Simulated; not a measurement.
## Stack of Al2SSe under WSi2As4, upper layer turned by 180° in a perpendicular field

The cell holds 11 atoms: 1 Se, 2 Al, 1 S, 4 As, 2 Si and 1 W. Its edges and angles: a = 3.585 Å, b = 3.585 Å, c = 36.512 Å, α = 90.0°, β = 90.0°, γ = 120.0°. Regions: layer 1: Al2SSe, 4 atoms (1 Se, 2 Al and 1 S); layer 2: WSi2As4, 7 atoms (4 As, 2 Si and 1 W). Vacuum lies along c.

```xyz
11
Lattice="3.5845 0.0000 0.0000 -1.7923 3.1043 0.0000 0.0000 0.0000 36.5117" Properties=species:S:1:pos:R:3
Se    0.0000    2.0695    9.0000
Al    0.0000    0.0000   10.2435
Al    0.0000    0.0000   12.8138
S     0.0000    2.0695   13.8696
As    0.0000    2.0695   17.5946
Si    0.0000    0.0000   18.7137
As    0.0000    0.0000   21.0582
W     0.0000    2.0695   22.5525
As    0.0000    0.0000   24.0468
Si    0.0000    0.0000   26.3921
As    0.0000    2.0695   27.5117
```

- method: plane-wave DFT, PBE-D3(BJ), built-in PAW (and 3 further levels or steps)
- program: unnamed code
- settings of one run: cutoff 420 eV, 18×18×1 k-mesh, smearing width 0.02585 eV, 2 layers, stack of Al2SSe under WSi2As4, upper layer turned by 180°, PAW set soft 2
- cost: 11 runs, 17 min in all on 4 threads of Intel Xeon Platinum 8488C (Sapphire Rapids), shared host (the runs of this entry)
- notes: The program’s warnings: xc potential rough in thin density. Semilocal functionals give gaps that are too small, and excitons are not included. The field series itself is without spin-orbit coupling. The outer anions sit over the metal atoms, one of several polytypes of such layers and not the lowest for every compound.
- gap without field: 0.675 eV
- ionisation energy, upper face: 4.82 eV
- electron affinity, upper face: 4.14 eV
- step between the vacuum levels: 0.142 eV
- equivalent conductor thickness, atoms held: 18.6 Å
- largest split over 2k that stays linear in k at -0.2 V/Å: 0.481 eV Å

The induced dipole equals that of a perfect conductor 18.65 Å thick, while the outer atoms lie 18.51 Å apart; an out-of-plane ε follows only once a thickness t is chosen, by 1 − 1/ε = 18.65 Å / t. The two faces differ: the vacuum level above lies 0.14 eV higher than the one below.

[Logs are printed without paths, hosts, clocks, repeated set-up lines and the standing remarks that a program may print on its own settings, such as how far it seeks lower states.]

[Hosts, paths, dates, database ids (printed as entryN), source tags and the programs' standing remarks are cut or masked in the printed files.]

[Maps of the electrostatic potential energy from the program leave out the sawtooth potential of an applied field or a dipole correction, so their vacuum need not be flat; planar profiles and work functions include it.]
